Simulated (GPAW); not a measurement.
## BTe (GaSe-type monolayer): sheet polarisability

What do local fields do to the response of BTe (GaSe-type monolayer)?

Program: GPAW 26.7.0. Level of theory: PBE and many-body steps on it, plane waves. Results are calculated unless marked as measured.

Most raw output is cut from this account.

**1. The structure**

The cell holds 4 atoms: 2 B and 2 Te. Its edges and angles: a = 3.554 Å, b = 3.554 Å, c = 14.500 Å, α = 90.0°, β = 90.0°, γ = 120.0°. Vacuum lies along c.

Coordinates:

```
B Te
1.0
     3.55373    0.00000    0.00000
    -1.77686    3.07762    0.00000
     0.00000    0.00000   14.50000
B Te
2 2
Direct
  0.33333 0.66667 0.55902
  0.33333 0.66667 0.44098
  0.66667 0.33333 0.63195
  0.66667 0.33333 0.36805
```

The structure was relaxed with PBE. The runs that relaxed it are not among those shown. Spin-orbit coupling is left out unless a step names it.

**2. Empty states on the mesh, 15×15×1 mesh, 210 bands**

This step: GPAW 26.7.0; DFT, PBE, plane waves, PAW.

The sums over transitions need many empty states on a uniform mesh; this step solves for them.

run.py reads:

```python
import json
import numpy as np
from gpaw.mpi import world
from gpaw import GPAW

calc = GPAW('gs.gpw').fixed_density(kpts={'size': (15, 15, 1), 'gamma': True},
    nbands=245,
    convergence={'bands': 210},
    txt='nscf.txt')
calc.write('full.gpw', mode='all')
res = {}
kpts = calc.get_ibz_k_points()
res['kpts'] = kpts
res['eigenvalues'] = [calc.get_eigenvalues(kpt=k) for k in range(len(kpts))]
res['n_electrons'] = calc.get_number_of_electrons()

if world.rank == 0:
    with open('result.json', 'w') as f:
        json.dump(res, f, default=lambda x: x.tolist())
```

Launch:

```console
$ mpirun -n 4 gpaw python run.py
```

Wall time 6.3 min (4 MPI ranks of Arm Neoverse V1, shared host); peak memory 1.6 GiB.

This step gave:

| Property | Result |
| --- | --- |
| gap | 1.519 eV |
| k of the valence top | 0, 0, 0 |
| k of the conduction bottom | 0.3333, 0.3333, 0 |
| least direct gap | 2.376 eV |
| k points computed | 27 |
| lowest point of the top converged band, above the valence top | 62.8305 eV |

On this mesh the gap is 1.519 eV.

**3. RPA response**

The response function is computed on a frequency grid, with local fields up to the given cutoff.

This step: linear response, RPA, on PBE, plane waves, PAW.

run.py reads:

```python
import json
import numpy as np
from gpaw.mpi import world
from gpaw.response.df import DielectricFunction

df = DielectricFunction('full.gpw',
    ecut=50,
    nbands=210,
    eta=0.2,
    frequencies={'type': 'nonlinear', 'domega0': 0.05, 'omega2': 10.0},
    intraband=False,
    truncation='2D',
    txt='df.txt')
res = {'optical': {}, 'eels': []}
for d in 'x':
    y0, y = df.get_polarizability(direction=d, xc='RPA', filename=None)
    res['optical'][d] = [y0.real, y0.imag, y.real, y.imag]
res['w'] = df.get_frequencies()
for q_c in [[0.0666666667, 0, 0], [0.2, 0, 0], [0.4666666667, 0, 0], [0.8, 0, 0], [1.2, 0, 0]]:
    res['eels'].append(df.get_eels_spectrum(q_c=q_c, xc='RPA', filename=None))

if world.rank == 0:
    with open('result.json', 'w') as f:
        json.dump(res, f, default=lambda x: x.tolist())
```

Launch:

```console
$ mpirun -n 4 gpaw python run.py
```

Wall time 4 min (4 MPI ranks); peak memory 2.3 GiB; 16 min of CPU time.

This step gave:

```
static polarisability of the sheet (Å) : 5.261
the same without local fields          : 5.839
```

The static value is 5.26.

RPA, broadening 0.2 eV. Im polarisability of the sheet against photon energy; read off at these points:

```csv
photon energy (eV),"xx, no local fields (Å)","xx, local fields (Å)"
0.0,0,0
1.0,0.127,0.110
2.0,0.397,0.340
3.0,2.83,2.38
4.0,15.1,12.7
4.6,17.0,14.1
4.8,15.2,14.5
5.0,10.3,10.2
6.0,5.63,5.28
7.0,4.21,4.24
8.0,2.27,2.33
9.0,1.34,1.50
10.0,1.01,1.02
11.0,0.793,0.751
12.0,0.653,0.631
13.0,0.503,0.493
14.0,0.361,0.360
15.0,0.322,0.305
16.0,0.270,0.256
17.0,0.250,0.242
18.0,0.191,0.203
19.0,0.153,0.203
20.0,0.125,0.159
21.0,0.107,0.144
22.0,0.0785,0.104
23.0,0.0757,0.0915
24.0,0.0733,0.0885
25.0,0.0615,0.0819
26.0,0.0563,0.0746
27.0,0.0499,0.0663
28.0,0.0442,0.0620
29.0,0.0433,0.0637
30.0,0.0381,0.0604
31.0,0.0360,0.0560
32.0,0.0285,0.0445
33.0,0.0279,0.0393
34.0,0.0258,0.0367
35.0,0.0235,0.0346
36.0,0.0211,0.0306
37.0,0.0216,0.0293
38.0,0.0213,0.0296
39.0,0.0193,0.0280
```

**4. RPA response, local-field cutoff (15×15×1 mesh, 210 bands, screening to 100 eV, broadening 0.2 eV)**

Edit run.py of step 3 so:

```diff
@@ -6,3 +6,3 @@
 df = DielectricFunction('full.gpw',
-    ecut=50,
+    ecut=100,
     nbands=210,
@@ -18,3 +18,3 @@
 res['w'] = df.get_frequencies()
-for q_c in [[0.0666666667, 0, 0], [0.2, 0, 0], [0.4666666667, 0, 0], [0.8, 0, 0], [1.2, 0, 0]]:
+for q_c in [[0.4666666667, 0, 0]]:
     res['eels'].append(df.get_eels_spectrum(q_c=q_c, xc='RPA', filename=None))
```

Launch:

```console
$ mpirun -n 4 gpaw python run.py
```

The job ended after 1.7 min (4 MPI ranks; peak memory 10 GiB).

This step gave:

```
static polarisability of the sheet (Å) : 5.054
the same without local fields          : 5.839
```

The static value is 5.05.

RPA, broadening 0.2 eV. The Im polarisability of the sheet by photon energy; read off at these points:

```csv
photon energy (eV),"xx, no local fields (Å)","xx, local fields (Å)"
0.0,0,0
1.0,0.127,0.102
2.0,0.397,0.312
3.0,2.83,2.08
4.0,15.1,11.5
4.6,17.0,13.2
4.8,15.2,14.3
5.0,10.3,10.4
6.0,5.63,5.27
7.0,4.21,4.37
8.0,2.27,2.43
9.0,1.34,1.66
10.0,1.01,1.09
11.0,0.793,0.778
12.0,0.653,0.635
13.0,0.503,0.497
14.0,0.361,0.363
15.0,0.322,0.307
16.0,0.270,0.260
17.0,0.250,0.247
18.0,0.191,0.203
19.0,0.153,0.204
20.0,0.125,0.160
21.0,0.107,0.145
22.0,0.0785,0.106
23.0,0.0757,0.0928
24.0,0.0733,0.0896
25.0,0.0615,0.0822
26.0,0.0563,0.0754
27.0,0.0499,0.0666
28.0,0.0442,0.0620
29.0,0.0433,0.0638
30.0,0.0381,0.0607
31.0,0.0360,0.0565
32.0,0.0285,0.0449
33.0,0.0279,0.0397
34.0,0.0258,0.0371
35.0,0.0235,0.0352
36.0,0.0211,0.0309
37.0,0.0216,0.0296
38.0,0.0213,0.0299
39.0,0.0193,0.0283
```

**5. RPA response, fewer bands (15×15×1 mesh, 14 bands, screening to 50 eV, broadening 0.2 eV)**

Edit run.py of step 4 so:

```diff
@@ -6,4 +6,4 @@
 df = DielectricFunction('full.gpw',
-    ecut=100,
-    nbands=210,
+    ecut=50,
+    nbands=14,
     eta=0.2,
@@ -18,3 +18,3 @@
 res['w'] = df.get_frequencies()
-for q_c in [[0.4666666667, 0, 0]]:
+for q_c in []:
     res['eels'].append(df.get_eels_spectrum(q_c=q_c, xc='RPA', filename=None))
```

Launch:

```console
$ mpirun -n 4 gpaw python run.py
```

The job ended after 4.8 s (4 MPI ranks; peak memory 1.3 GiB; 19 s of CPU time).

Numbers from this step:

| Quantity | Value |
| --- | --- |
| static polarisability of the sheet (Å) | 4.817 |
| the same without local fields | 5.242 |

**6. RPA response, scissors (15×15×1 mesh, 210 bands, screening to 50 eV, broadening 0.2 eV)**

Edit run.py of step 5 so:

```diff
@@ -7,3 +7,3 @@
     ecut=50,
-    nbands=14,
+    nbands=210,
     eta=0.2,
@@ -12,2 +12,3 @@
     truncation='2D',
+    eshift=0.5,
     txt='df.txt')
```

Launch:

```console
$ mpirun -n 4 gpaw python run.py
```

Elapsed: 25 s, on 4 MPI ranks; peak memory 2.1 GiB.

This step gave:

- static polarisability of the sheet (Å): 4.786
- the same without local fields: 5.284

The static value is 4.79.

The Im polarisability of the sheet has structure finer than the step of the table below, so its rows give means over 2 eV, whole bins alone (the curve runs from 0 to 39.8 eV). Peaks (eV: height): xx, no local fields 5.2: 16.9; xx, local fields 5.2: 15.1.

RPA, broadening 0.2 eV. The Im polarisability of the sheet by photon energy; means over each step:

```csv
photon energy (eV),"xx, no local fields (Å)","xx, local fields (Å)"
2,0.305,0.263
4,7.80,6.50
6,8.63,8.11
8,3.03,3.11
10,1.17,1.27
12,0.712,0.693
14,0.436,0.437
16,0.296,0.290
18,0.220,0.228
20,0.141,0.186
22,0.0945,0.127
24,0.0746,0.0927
26,0.0596,0.0791
28,0.0484,0.0671
30,0.0410,0.0622
32,0.0323,0.0507
34,0.0268,0.0388
36,0.0225,0.0330
38,0.0215,0.0301
```

**7. RPA response, q off the mesh (15×15×1 mesh, 210 bands, screening to 30 eV, broadening 0.2 eV)**

Edit run.py of step 6 so:

```diff
@@ -6,3 +6,3 @@
 df = DielectricFunction('full.gpw',
-    ecut=50,
+    ecut=30,
     nbands=210,
@@ -12,3 +12,2 @@
     truncation='2D',
-    eshift=0.5,
     txt='df.txt')
@@ -19,3 +18,3 @@
 res['w'] = df.get_frequencies()
-for q_c in []:
+for q_c in [[0.137, 0, 0]]:
     res['eels'].append(df.get_eels_spectrum(q_c=q_c, xc='RPA', filename=None))
```

Launch:

```console
$ mpirun -n 4 gpaw python run.py
```

Run time: 34 s. Hardware: 4 MPI ranks; peak memory 1.7 GiB.

The run stopped with an error after 34 s.

The program's words: ValueError: Requested k-point is not on the grid. Please check that your q-points of interest are commensurate with the k-point grid.

The fault put into this input: q off the mesh.

**8. The runs together**

Times are wall times on 4 MPI ranks of Arm Neoverse V1, shared host, good to a factor of about two.

The polarisability of a sheet is α = (ε − 1) L / 4π, with L the height of the cell, and does not depend on L.

```csv
run,static polarisability (Å),without local fields,time
RPA response,5.26,5.84,4 min
"RPA response, local-field cutoff (15×15×1 mesh, 210 bands, screening to 100 eV, broadening 0.2 eV)",5.05,5.84,1.7 min
"RPA response, fewer bands (15×15×1 mesh, 14 bands, screening to 50 eV, broadening 0.2 eV)",4.82,5.24,4.8 s
"RPA response, scissors (15×15×1 mesh, 210 bands, screening to 50 eV, broadening 0.2 eV)",4.79,5.28,25 s
```

**9. What came out**

| Item | Value |
| --- | --- |
| RPA response | static polarisability (Å) 5.26 |
| RPA response, local-field cutoff (15×15×1 mesh, 210 bands, screening to 100 eV, broadening 0.2 eV) | static polarisability (Å) 5.05 |
| RPA response, fewer bands (15×15×1 mesh, 14 bands, screening to 50 eV, broadening 0.2 eV) | static polarisability (Å) 4.82 |
| RPA response, scissors (15×15×1 mesh, 210 bands, screening to 50 eV, broadening 0.2 eV) | static polarisability (Å) 4.79 |

In the optical limit the electronic static polarisability (Å) is 5.26, against 5.84 without local fields. RPA response, local-field cutoff (15×15×1 mesh, 210 bands, screening to 100 eV, broadening 0.2 eV): static polarisability (Å) = 5.05. RPA response, fewer bands (15×15×1 mesh, 14 bands, screening to 50 eV, broadening 0.2 eV): static polarisability (Å) = 4.82. RPA response, scissors (15×15×1 mesh, 210 bands, screening to 50 eV, broadening 0.2 eV): static polarisability (Å) = 4.79. ε(0) converges slowly with a Γ-centred mesh, and this one is not shown settled. Unless a shift is named, the levels are those of the density functional, and only a kernel with a long-range part can bind an exciton.

[Paths, hosts, dates, memory and timing lines, banners, echoed tables and standing remarks are left out of the program output.]

[Logs are printed without paths, hosts, clocks, repeated set-up lines and the standing remarks that a program may print on its own settings, such as how far it seeks lower states.]

[Runs of the session that timed out or met a known fault of the program may be left out.]

[Hosts, paths, dates, database ids (printed as entryN), source tags and the programs' standing remarks are cut or masked in the printed files.]
